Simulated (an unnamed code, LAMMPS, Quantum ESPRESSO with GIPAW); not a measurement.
# A simulated 27Al 3Q-MAS spectrum of Si5Al4CaO17

The model is an aluminosilicate glass of 27 atoms, Si5Al4CaO17, relaxed by DFT; shifts by GIPAW (PBE, against aqueous Al3+), field gradients by PAW. The triple-quantum MAS spectrum is simulated at 16.4 T (182.1 MHz, spin 5/2), sheared, with both axes in ppm so that δ_F1 = δ_iso − (10/17) δ_QIS and the centre of gravity δ_F2 = δ_iso + δ_QIS.

```csv
ridge,atoms,δ_F1 (ppm),δ_F2 (ppm)
1,1,87.09,47.32
2,1,86.35,57.70
3,1,80.83,34.94
4,1,74.43,49.78
```

**Question.** Find δ_iso and P_Q for each ridge.

δ_iso = (17 δ_F1 + 10 δ_F2) / 27 and δ_QIS = (17/27)(δ_F2 − δ_F1) = −6000 (P_Q/ν0)² ppm, with P_Q = |C_Q| (1 + η²/3)^½.

```csv
ridge,δ_iso (ppm),P_Q (MHz),surroundings in the model,mean bond (Å),bridge angle (°)
1,72.4,11.76,Al[4],1.776,129
2,75.7,9.98,Al[4],1.763,127
3,63.8,12.64,Al[4],1.795,137
4,65.3,9.26,Al[4],1.773,136
```

The last columns come from the model and can't be read from the spectrum alone. Sites with P_Q over about 8 MHz are hard to excite and would be weak in a measured spectrum. The shares of structural units belong to this one small cell, cooled at 20 K/ps, and are not those of a real glass; strain and the lack of motion tend to raise C_Q of tetrahedral and modifier sites. In tests on four oxide crystals this set-up gave field gradients 4 to 9 % above those of a second PAW code at oxygen, and 6 % below at Al in corundum. The k mesh (2×2×2, shifted) is coarse and was not converged for this cell. The reference line of 27Al has a scatter of 4.0 ppm.

Wall times in the study that this comes from, which may hold more runs than are used here (PBE, CaAl4Si5O17, 27 atoms, k-mesh 2×2×2), on shared hosts:

| program | run | cutoff | hardware | wall time |
| --- | --- | --- | --- | --- |
| unnamed code | SCF and fields at the nuclei | 420 eV | 4 threads of Arm Neoverse V1 | 12 s |

Each time is that of one step. Some steps read the files of earlier runs, which need not all be listed here.

[Logs are printed without paths, hosts, clocks, repeated set-up lines and the standing remarks that a program may print on its own settings, such as how far it seeks lower states.]

[Hosts, paths, dates, database ids (printed as entryN), source tags and the programs' standing remarks are cut or masked in the printed files.]

[Where a shifted k mesh is named, it is that of the shielding runs; field gradients and relaxations by the unnamed code can have run on the unshifted mesh.]

[This study's Quantum ESPRESSO runs used a patched development version (8.0dev).]
